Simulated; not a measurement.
## Simulated STM of Co monolayer on Ir(100), started antiferromagnetic

Wanted: filled- and empty-state images of Co monolayer on Ir(100), started antiferromagnetic.

Calculated with an electronic-structure code; plane-wave DFT, PBE, built-in PAW, in the first sound run; inputs show where later runs differ.

Report form: the programs' logs are mostly left out.

In doubt: warnings of the run leave room for a lower electronic state, so energies may not be the lowest and differences between runs may mislead.

**1. Set-up**

The cell holds 10 atoms: 8 Ir and 2 Co. Cell: a = 3.840 Å, b = 3.840 Å, c = 24.557 Å, α = 90.0°, β = 90.0°, γ = 90.0°. Vacuum lies along c.

**2. Relaxing the slab**

The structure is relaxed first, because levels and dipoles at a surface follow the positions of the outer atoms.

Input file input.yaml:

```yaml
crystal:
  lattice:
    - [3.84, 0.0, 0.0]
    - [0.0, 3.84, 0.0]
    - [0.0, 0.0, 24.5574468085]
  atoms:
    - { symbol: Ir, position: [0.0, 0.0, 0.3461271877] }
    - { symbol: Ir, position: [0.5, 0.5, 0.3461271877] }
    - { symbol: Ir, position: [0.0, 0.5, 0.4243112112] }
    - { symbol: Ir, position: [0.5, 0.0, 0.4243112112] }
    - { symbol: Ir, position: [0.0, 0.0, 0.5024952348] }
    - { symbol: Ir, position: [0.5, 0.5, 0.5024952348] }
    - { symbol: Ir, position: [0.0, 0.5, 0.5806792584] }
    - { symbol: Ir, position: [0.5, 0.0, 0.5806792584] }
    - { symbol: Co, position: [0.0, 0.0, 0.6538728123], spin: 3.0 }
    - { symbol: Co, position: [0.5, 0.5, 0.6538728123], spin: -3.0 }
magnetization:
  spin_polarized: true
kpoints:
  mp_grid: { grid: [7, 7, 1] }
hamiltonian:
  xc: pbe
scf:
  occupations: { method: fermi_dirac, width: 0.1 }
  convergence: { dr2_threshold: 1.0e-08 }
efield:
  axis: 3
  dipole_correction: true
  ramp_position: 0.97
  ramp_width: 0.06
relax:
  f_tol: 0.015
  max_steps: 90
  constraints: [{ sites: [0, 1, 2, 3] }]
output:
  write_potential: true
  write_density: true
  volumetric_format: npy
```

Run with:

```sh
$ dft run input.yaml --threads 4 --pin off --max-ram 6144MiB --backend cpu --events-out ev --progress --plain --runs-dir out
```

Run time: 86 s. Hardware: 4 threads of Intel Xeon Platinum 8488C (Sapphire Rapids), shared host; peak memory 1.4 GiB; 5.3 min of CPU time.

Step by step:

| step | energy less that of the first step (eV) | largest force component (eV/Å) |
| --- | --- | --- |
| 1 | 0.0000 | 1.3577 |
| 2 | -0.1702 | 0.2919 |
| 3 | -0.2164 | 0.1499 |
| 4 | -0.2207 | 0.0408 |
| 5 | -0.2209 | 0.0028 |

Forces are held to the 8 operations that the run works with; a distortion that breaks them can't arise in this run.

The atoms that moved most (Å):

| atom | dx | dy | dz | length |
| --- | --- | --- | --- | --- |
| Ir7 | 0.000 | 0.000 | 0.088 | 0.088 |
| Ir8 | 0.000 | 0.000 | 0.088 | 0.088 |
| Co9 | 0.000 | 0.000 | -0.087 | 0.087 |
| Co10 | 0.000 | 0.000 | -0.087 | 0.087 |
| Ir6 | 0.000 | 0.000 | 0.024 | 0.024 |
| Ir5 | 0.000 | 0.000 | 0.024 | 0.024 |

Numbers from this step:

* energy at zero smearing: -105729.2955 eV
* work function, upper face: 4.565 eV
* work function, lower face: 5.546 eV
* dipole along the normal: 0.07995 e·Å
* step between the vacuum levels: -0.9811 eV

Site moment by atom:

| atom | site moment (μB) |
| --- | --- |
| Ir1 | 0.02 |
| Ir2 | -0.02 |
| Ir3 | 0.00 |
| Ir4 | 0.00 |
| Ir5 | -0.06 |
| Ir6 | 0.06 |
| Ir7 | 0.00 |
| Ir8 | 0.00 |
| Co9 | 1.40 |
| Co10 | -1.40 |

The relaxation took 5 steps and lowered the energy by 0.22 eV; the largest force on the free atoms ends at 0.0028 eV/Å.

The work function of the upper face is 4.57 eV.

**3. Band densities for the images**

This step: plane-wave DFT, PBE, built-in PAW; Tersoff-Hamann images.

In the Tersoff-Hamann model the current follows the density of the states between the Fermi level and the bias, at the tip's place. That density is a faint tail, so the mesh is dense, empty bands are added and converged tightly, and narrow windows give the spectrum.

Input file input.yaml:

```yaml
crystal:
  lattice:
    - [3.84, 0.0, 0.0]
    - [0.0, 3.84, 0.0]
    - [0.0, 0.0, 24.5574468085]
  atoms:
    - { symbol: Ir, position: [0.0, 0.0, 0.3461271877] }
    - { symbol: Ir, position: [0.5, 0.5, 0.3461271877] }
    - { symbol: Ir, position: [0.0, 0.5, 0.4243112112] }
    - { symbol: Ir, position: [0.5, 0.0, 0.4243112112] }
    - { symbol: Ir, position: [0.0, 0.0, 0.5034613106] }
    - { symbol: Ir, position: [0.5, 0.5, 0.5034613112] }
    - { symbol: Ir, position: [0.0, 0.5, 0.5842442738] }
    - { symbol: Ir, position: [0.5, 0.0, 0.5842442738] }
    - { symbol: Co, position: [0.0, 0.0, 0.6503502399], spin: 3.0 }
    - { symbol: Co, position: [0.5, 0.5, 0.6503502412], spin: -3.0 }
magnetization:
  spin_polarized: true
kpoints:
  mp_grid: { grid: [16, 16, 1] }
hamiltonian:
  xc: pbe
scf:
  occupations: { method: fermi_dirac, width: 0.05 }
  convergence: { dr2_threshold: 1.0e-09 }
  n_extra_bands: 22
efield:
  axis: 3
  dipole_correction: true
  ramp_position: 0.97
  ramp_width: 0.06
output:
  band_densities:
    - { e_range: [-0.05, 0] }
    - { e_range: [-0.4, 0] }
    - { e_range: [-1.2, 0] }
    - { e_range: [0, 0.05] }
    - { e_range: [0, 0.4] }
    - { e_range: [0, 1.2] }
    - { e_range: [-2.0, -1.8] }
    - { e_range: [-1.8, -1.6] }
    - { e_range: [-1.6, -1.4] }
    - { e_range: [-1.4, -1.2] }
    - { e_range: [-1.2, -1.0] }
    - { e_range: [-1.0, -0.8] }
    - { e_range: [-0.8, -0.6] }
    - { e_range: [-0.6, -0.4] }
    - { e_range: [-0.4, -0.2] }
    - { e_range: [-0.2, 0.0] }
    - { e_range: [0.0, 0.2] }
    - { e_range: [0.2, 0.4] }
    - { e_range: [0.4, 0.6] }
    - { e_range: [0.6, 0.8] }
    - { e_range: [0.8, 1.0] }
    - { e_range: [1.0, 1.2] }
    - { e_range: [1.2, 1.4] }
    - { e_range: [1.4, 1.6] }
    - { e_range: [1.6, 1.8] }
    - { e_range: [1.8, 2.0] }
  band_residual_tolerance: 0.0001
  dos: { projected: true, e_range: [-5, 4] }
  write_potential: true
  write_density: true
  volumetric_format: npy
```

The job ended after 2.1 min (4 threads; peak memory 3.7 GiB; 8.3 min of CPU time).

This step gave:

```yaml
energy_at_zero_smearing: -105729.3437 eV
work_function_upper_face: 4.639 eV
work_function_lower_face: 5.548 eV
dipole_along_the_normal: 0.07408 e·Å
decay_constant_at_minus_0p05_v: 1.131 Å⁻¹
decay_constant_at_minus_0p4_v: 1.163 Å⁻¹
decay_constant_at_minus_1p2_v: 1.189 Å⁻¹
decay_constant_at_plus_0p05_v: 1.250 Å⁻¹
decay_constant_at_plus_0p4_v: 1.116 Å⁻¹
decay_constant_at_plus_1p2_v: 1.068 Å⁻¹
step_between_the_vacuum_levels: -0.9090 eV
```

Tip height over the top atom over a1 and a2. Constant current at the density 1.095e-05 e/Å^3, sample bias +0.05 V, tip polarisation 0.4 along the up spin.

Ten even steps from '0' (2.88 Å) to '9' (3.10 Å):
```
999987654321000012345678999
999887654321000012345678899
998877654322111122345677889
888776554332222223345567788
777766554433333333445566777
666655554444444444445555666
555555555555555555555555555
444444455555666655555444444
333334455566666666555443333
222233455667777776655433222
111223455677788777655432211
000123456677888877665432100
000123456678888887665432100
000123456678888887665432100
000123456677888877665432100
111223455677788777655432211
222233455667777776655433222
333334455566666666555443333
444444455555666655555444444
555555555555555555555555555
666655554444444444445555666
777766554433333333445566777
888776554332222223345567788
998877654322111122345677889
999887654321000012345678899
999987654321000012345678999
999987654321000012345678999
```
Columns: a1 from 0 to 0.963; rows upwards: a2 from 0 to 0.963.

Tip height over the top atom over a1 and a2. Constant current at the density 2.159e-04 e/Å^3, sample bias +0.4 V.

Ten even steps from '0' (2.94 Å) to '9' (3.05 Å):
```
999887653210000001235678899
999877653321000012335677899
988876554321111112345567888
887766554332222223345566778
777666554433333333445566677
666555554444444444445555566
555555555555555555555555555
333444455566666666555444433
223334455667777776655443332
112233456678888887665433221
001123456788999988765432110
000123456789999998765432100
000123456789999998765432100
000123456789999998765432100
000123456789999998765432100
001123456788999988765432110
112233456678888887665433221
223334455667777776655443332
333444455566666666555444433
555555555555555555555555555
666555554444444444445555566
777666554433333333445566677
887766554332222223345566778
988876554321111112345567888
999877653321000012335677899
999887653210000001235678899
999987653210000001235678999
```
Columns: a1 from 0 to 0.963; rows upwards: a2 from 0 to 0.963.

Tip height over the top atom over a1 and a2. Constant current at the density 4.912e-04 e/Å^3, sample bias +1.2 V.

Values in Å, 12 rows by 16 columns, each cell a mean:
```
3.032 3.029 3.022 3.011 2.997 2.984 2.971 2.963 2.961 2.965 2.976 2.989 3.003 3.016 3.025 3.031
3.022 3.020 3.015 3.008 2.999 2.990 2.981 2.976 2.975 2.978 2.984 2.993 3.002 3.011 3.017 3.021
3.006 3.005 3.004 3.002 3.000 2.998 2.996 2.995 2.994 2.995 2.997 2.999 3.001 3.003 3.005 3.006
2.985 2.988 2.991 2.996 3.002 3.007 3.010 3.013 3.013 3.012 3.009 3.005 3.000 2.994 2.990 2.987
2.967 2.971 2.979 2.991 3.003 3.013 3.022 3.027 3.028 3.025 3.019 3.009 2.998 2.985 2.975 2.969
2.958 2.963 2.973 2.988 3.003 3.016 3.027 3.032 3.034 3.031 3.023 3.011 2.997 2.981 2.969 2.960
2.960 2.965 2.975 2.989 3.003 3.015 3.025 3.031 3.032 3.029 3.022 3.011 2.997 2.983 2.971 2.963
2.974 2.977 2.983 2.993 3.002 3.011 3.018 3.022 3.023 3.020 3.015 3.008 2.999 2.989 2.981 2.976
2.995 2.996 2.997 2.999 3.001 3.003 3.004 3.005 3.005 3.004 3.004 3.002 3.000 2.998 2.997 2.995
3.014 3.013 3.010 3.005 2.999 2.994 2.989 2.986 2.985 2.987 2.991 2.996 3.002 3.007 3.011 3.013
3.028 3.025 3.019 3.009 2.998 2.987 2.975 2.969 2.968 2.971 2.980 2.991 3.003 3.014 3.021 3.026
3.034 3.031 3.023 3.011 2.997 2.982 2.968 2.960 2.958 2.963 2.974 2.988 3.003 3.017 3.027 3.032
```
Columns: a1 from 0 to 0.963; rows upwards: a2 from 0 to 0.963.

Tip height over the top atom over a1 and a2. Constant current at the density 3.555e-04 e/Å^3, sample bias -0.4 V, tip polarisation 0.4 along the up spin.

Values in Å, 12 rows by 16 columns, each cell a mean:
```
3.05 3.05 3.03 3.01 2.99 2.97 2.95 2.94 2.93 2.94 2.96 2.98 3.00 3.02 3.04 3.05
3.04 3.03 3.02 3.01 2.99 2.98 2.97 2.96 2.96 2.96 2.97 2.98 3.00 3.01 3.03 3.03
3.01 3.00 3.00 3.00 2.99 2.99 2.99 2.99 2.99 2.99 2.99 2.99 3.00 3.00 3.00 3.01
2.97 2.98 2.98 2.99 3.00 3.01 3.02 3.03 3.03 3.02 3.02 3.01 2.99 2.98 2.98 2.97
2.94 2.95 2.96 2.98 3.00 3.03 3.04 3.05 3.06 3.05 3.04 3.02 3.00 2.97 2.96 2.94
2.93 2.94 2.95 2.98 3.01 3.03 3.05 3.07 3.07 3.06 3.05 3.02 3.00 2.97 2.95 2.93
2.93 2.94 2.96 2.98 3.01 3.03 3.05 3.06 3.06 3.06 3.04 3.02 3.00 2.97 2.95 2.94
2.95 2.96 2.97 2.98 3.00 3.02 3.03 3.04 3.05 3.04 3.03 3.01 3.00 2.98 2.96 2.96
2.99 2.99 2.99 2.99 3.00 3.00 3.01 3.01 3.01 3.01 3.01 3.00 2.99 2.99 2.99 2.99
3.02 3.02 3.01 3.00 2.99 2.99 2.98 2.98 2.97 2.98 2.98 2.99 3.00 3.01 3.01 3.02
3.04 3.04 3.03 3.01 2.99 2.97 2.96 2.95 2.94 2.95 2.96 2.98 3.00 3.02 3.03 3.04
3.06 3.05 3.04 3.02 2.99 2.97 2.94 2.93 2.93 2.94 2.95 2.98 3.00 3.03 3.04 3.05
```
Columns: a1 from 0 to 0.963; rows upwards: a2 from 0 to 0.963.

Density over a1 and a2. Constant height 5 Å over the top atom, sample bias -0.05 V, tip polarisation 0.4 along the up spin.

Ten even steps from '0' (4.61 × 1e-7 e/Å³) to '9' (5.15 × 1e-7 e/Å³):
```
000000000000000000000000000
000000000000000000000000000
000000000111111111100000000
000000011112222221111000000
000000112222333322221100000
000001122333444433322110000
000011223444555544432211000
000012234456666665443221000
000112344566777766544321100
000112345677888877654321100
000122346678899887664322100
000123456788999988765432100
000123456789999998765432100
000123456789999998765432100
000123456788999988765432100
000122346678899887664322100
000112345677888877654321100
000112344566777766544321100
000012234456666665443221000
000011223444555544432211000
000001122333444433322110000
000000112222333322221100000
000000011112222221111000000
000000000111111111100000000
000000000000000000000000000
000000000000000000000000000
000000000000000000000000000
```
Columns: a1 from 0 to 0.963; rows upwards: a2 from 0 to 0.963.

The local density of states 4 A over the top atom by energy, zero at the Fermi level; values in e/(Å³ eV):

| energy (eV) | mean over the cell | over the first top atom | over the second top atom | over Co (atom 9) | over Ir (atom 7) |
| --- | --- | --- | --- | --- | --- |
| -1.90 | 3.2e-6 | 3.2e-6 | 3.2e-6 | 3.2e-6 | 3.1e-6 |
| -1.70 | 8.1e-6 | 7.8e-6 | 7.8e-6 | 7.8e-6 | 8.3e-6 |
| -1.50 | 2.2e-5 | 2.2e-5 | 2.2e-5 | 2.2e-5 | 2.2e-5 |
| -1.30 | 2.3e-5 | 2.3e-5 | 2.3e-5 | 2.3e-5 | 2.4e-5 |
| -1.10 | 1.3e-5 | 1.2e-5 | 1.2e-5 | 1.2e-5 | 1.3e-5 |
| -0.90 | 2.1e-5 | 2.1e-5 | 2.1e-5 | 2.1e-5 | 2.0e-5 |
| -0.70 | 1.7e-5 | 1.6e-5 | 1.6e-5 | 1.6e-5 | 1.7e-5 |
| -0.50 | 3.6e-5 | 3.8e-5 | 3.7e-5 | 3.8e-5 | 3.5e-5 |
| -0.30 | 6.9e-5 | 7.2e-5 | 7.2e-5 | 7.2e-5 | 6.5e-5 |
| -0.10 | 1.1e-4 | 1.2e-4 | 1.2e-4 | 1.2e-4 | 1.0e-4 |
| -0.03 | 9.4e-5 | 1.0e-4 | 1.0e-4 | 1.0e-4 | 8.7e-5 |
| 0.03 | 1.8e-5 | 2.0e-5 | 2.0e-5 | 2.0e-5 | 1.6e-5 |
| 0.10 | 4.7e-5 | 5.0e-5 | 4.9e-5 | 5.0e-5 | 4.4e-5 |
| 0.30 | 7.2e-5 | 7.4e-5 | 7.4e-5 | 7.4e-5 | 7.0e-5 |
| 0.50 | 2.9e-5 | 2.9e-5 | 2.9e-5 | 2.9e-5 | 2.8e-5 |
| 0.70 | 3.9e-5 | 3.9e-5 | 3.9e-5 | 3.9e-5 | 3.8e-5 |
| 0.90 | 9.4e-5 | 9.6e-5 | 9.6e-5 | 9.6e-5 | 9.2e-5 |
| 1.10 | 1.8e-5 | 1.9e-5 | 1.9e-5 | 1.9e-5 | 1.8e-5 |
| 1.30 | 1.6e-4 | 1.6e-4 | 1.6e-4 | 1.6e-4 | 1.6e-4 |
| 1.50 | 8.7e-5 | 8.9e-5 | 8.8e-5 | 8.9e-5 | 8.5e-5 |
| 1.70 | 3.7e-4 | 3.7e-4 | 3.7e-4 | 3.7e-4 | 3.6e-4 |
| 1.90 | 7.7e-5 | 7.9e-5 | 7.9e-5 | 7.9e-5 | 7.5e-5 |

Table of spin polarisation of the vacuum states at 4 A by energy, zero at the Fermi level:

| energy (eV) | mean over the cell | over the first top atom | over the second top atom | over Co (atom 9) | over Ir (atom 7) |
| --- | --- | --- | --- | --- | --- |
| -1.90 | -1.2e-5 | 0.183 | -0.183 | 0.183 | 7.6e-4 |
| -1.70 | -8.3e-5 | 0.0859 | -0.0860 | 0.0859 | 4.0e-4 |
| -1.50 | -1.5e-4 | 0.157 | -0.156 | 0.157 | 5.6e-4 |
| -1.30 | 2.1e-4 | 0.190 | -0.189 | 0.190 | 9.8e-4 |
| -1.10 | 1.8e-4 | 0.0900 | -0.0894 | 0.0900 | 6.5e-4 |
| -0.90 | 2.1e-4 | 0.0625 | -0.0621 | 0.0625 | 6.2e-4 |
| -0.70 | 5.1e-5 | 0.118 | -0.118 | 0.118 | 6.2e-4 |
| -0.50 | 1.1e-4 | 0.414 | -0.412 | 0.414 | 0.00170 |
| -0.30 | 6.1e-5 | 0.256 | -0.255 | 0.256 | 0.00117 |
| -0.10 | -7.2e-5 | -0.144 | 0.142 | -0.144 | -3.3e-4 |
| -0.03 | -6.1e-5 | -0.250 | 0.248 | -0.250 | -7.1e-4 |
| 0.03 | 8.8e-5 | 0.136 | -0.136 | 0.136 | 8.8e-4 |
| 0.10 | 2.5e-5 | -0.0813 | 0.0804 | -0.0813 | -2.4e-5 |
| 0.30 | -8.8e-6 | 0.0234 | -0.0237 | 0.0234 | 2.9e-4 |
| 0.50 | -4.7e-5 | -0.0359 | 0.0352 | -0.0359 | 4.2e-5 |
| 0.70 | 2.1e-6 | 0.0486 | -0.0487 | 0.0486 | 3.8e-4 |
| 0.90 | 1.8e-5 | 0.0335 | -0.0337 | 0.0335 | 3.6e-4 |
| 1.10 | 4.9e-5 | 0.125 | -0.125 | 0.125 | 6.7e-4 |
| 1.30 | -7.6e-6 | -0.0150 | 0.0145 | -0.0150 | 1.8e-4 |
| 1.50 | -1.5e-5 | -0.0256 | 0.0250 | -0.0256 | 1.4e-4 |
| 1.70 | 5.8e-6 | 0.0240 | -0.0243 | 0.0240 | 3.2e-4 |
| 1.90 | -4.0e-5 | -0.0799 | 0.0789 | -0.0799 | -6.7e-5 |

States from 0 to 0.4 eV. Planar mean of the window's density against height over the top atom:

| height over the top atom (Å) | planar mean of the window's density (e/Å³) |
| --- | --- |
| 1.50 | 0.00505 |
| 1.75 | 0.00307 |
| 2.00 | 0.00182 |
| 2.25 | 0.00108 |
| 2.50 | 6.3e-4 |
| 2.75 | 3.7e-4 |
| 3.00 | 2.2e-4 |
| 3.25 | 1.3e-4 |
| 3.50 | 7.2e-5 |
| 3.75 | 4.2e-5 |
| 4.00 | 2.4e-5 |
| 4.25 | 1.4e-5 |
| 4.50 | 7.7e-6 |
| 4.75 | 4.4e-6 |
| 5.00 | 2.5e-6 |
| 5.25 | 1.4e-6 |
| 5.50 | 8.0e-7 |
| 5.75 | 4.5e-7 |
| 6.00 | 2.5e-7 |
| 6.25 | 1.4e-7 |
| 6.50 | 8.1e-8 |
| 6.75 | 4.6e-8 |
| 7.00 | 2.6e-8 |

Projected DOS per atom over height of the atomic layer and energy from the Fermi level. Layers: Ir2 Ir2 Ir2 Ir2 Co2 from below.

Ten even steps from '_' (0.15 states/eV) to '@' (3.72 states/eV), each cell a mean:
```
__________
__________
__________
__________
__________
__________
......____
--==--::::
--::----++
--::..::##
==::..::##
==::::..==
==..::::++
--::::::@@
==::::..**
++::::::--
::..::--::
----==--::
----==--::
::::----..
..::::--__
::::::--__
```
Columns: height of the atomic layer (Å) from 8.5 to 16.0 (not evenly spaced); rows upwards: energy from the Fermi level (eV) from -4.97 to 3.92.

Spin density in the ca plane at fractional y = 0.000, with atoms of Ir and Co within 0.2 Å of it.

Ten even steps from '0' (0.0 e/Å³) to '9' (3.2 e/Å³), each cell a mean:
```
00000000000000000000000155100000000000000000
00000000000000000000000000000000000000000000
00000000000000000000000000000000000000000000
00000000000000000000000000000000000000000000
00000000000000000000000000000000000000000000
00000000000000000000000000000000000000000000
00000000000000000000000000000000000000000000
00000000000000000000000000000000000000000000
00000000000000000000000011000000000000000000
00000000000000000000000199100000000000000000
```
Columns run along c (16.0 Å, from fractional 0.29 to 0.94 of the cell), rows up along a (3.8 Å). Atoms in or near the plane, at fractional coordinates: Ir at (0.35, 0.00), Ir at (0.42, 0.50), Ir at (0.50, 0.00), Ir at (0.58, 0.50), Co at (0.65, 0.00).

Band density in the ca plane at fractional y = 0.000, with atoms of Ir and Co within 0.2 Å of it.

Ten steps, logarithmic in the rise over the least value, from '0' (0.00 Å⁻³) to '9' (0.46 Å⁻³), each cell a mean:
```
01233321000012222100003688641000000000000000
01123210000001221000000133111000000000000000
00011000111000000002210011000000000000000000
00000001222100000023332000000000000000000000
00000002322310000134333100000000000000000000
00000002222210000133333100000000000000000000
00000000122100000012321000000000000000000000
00112100000000110001110022100000000000000000
01223210000001221000002355321000000000000000
12333331000012223100014799742000000000000000
```
Columns run along c (16.0 Å, from fractional 0.29 to 0.94 of the cell), rows up along a (3.8 Å). Atoms in or near the plane, at fractional coordinates: Ir at (0.35, 0.00), Ir at (0.42, 0.50), Ir at (0.50, 0.00), Ir at (0.58, 0.50), Co at (0.65, 0.00).

Band density in the ca plane at fractional y = 0.000, with atoms of Ir and Co within 0.2 Å of it.

Ten steps, logarithmic in the rise over the least value, from '0' (0.0 Å⁻³) to '9' (2.7 Å⁻³), each cell a mean:
```
12334431000012332100002588631000000000000000
01233310000001221000000244211000000000000000
00111100122100110012210011100000000000000000
00000001233210000023332000000000000000000000
00000013333320000133333100000000000000000000
00000002333310000123332100000000000000000000
00000001232100000012321000000000000000000000
01122200011001221001110122110000000000000000
12334321000012332100001366421000000000000000
12444441000013333200003799742000000000000000
```
Columns run along c (16.0 Å, from fractional 0.29 to 0.94 of the cell), rows up along a (3.8 Å). Atoms in or near the plane, at fractional coordinates: Ir at (0.35, 0.00), Ir at (0.42, 0.50), Ir at (0.50, 0.00), Ir at (0.58, 0.50), Co at (0.65, 0.00).

By hand: a state at energy E under a flat barrier decays with κ = 0.512 √(barrier in eV) Å⁻¹. For the window at +0.05 V the mean barrier is 4.64 − (+0.03) = 4.61 eV, so κ = 1.10 Å⁻¹ for states at the zone centre; the fit gives 1.25 Å⁻¹. It is larger, as for states with momentum along the surface, which decay faster.

Over the biases and setpoints the corrugation runs from 0.0075 to 0.21 Å.

[end of part 1 of 2]

[Logs are printed without paths, hosts, clocks, repeated set-up lines and the standing remarks that a program may print on its own settings, such as how far it seeks lower states.]

[Hosts, paths, dates, database ids (printed as entryN), source tags and the programs' standing remarks are cut or masked in the printed files.]
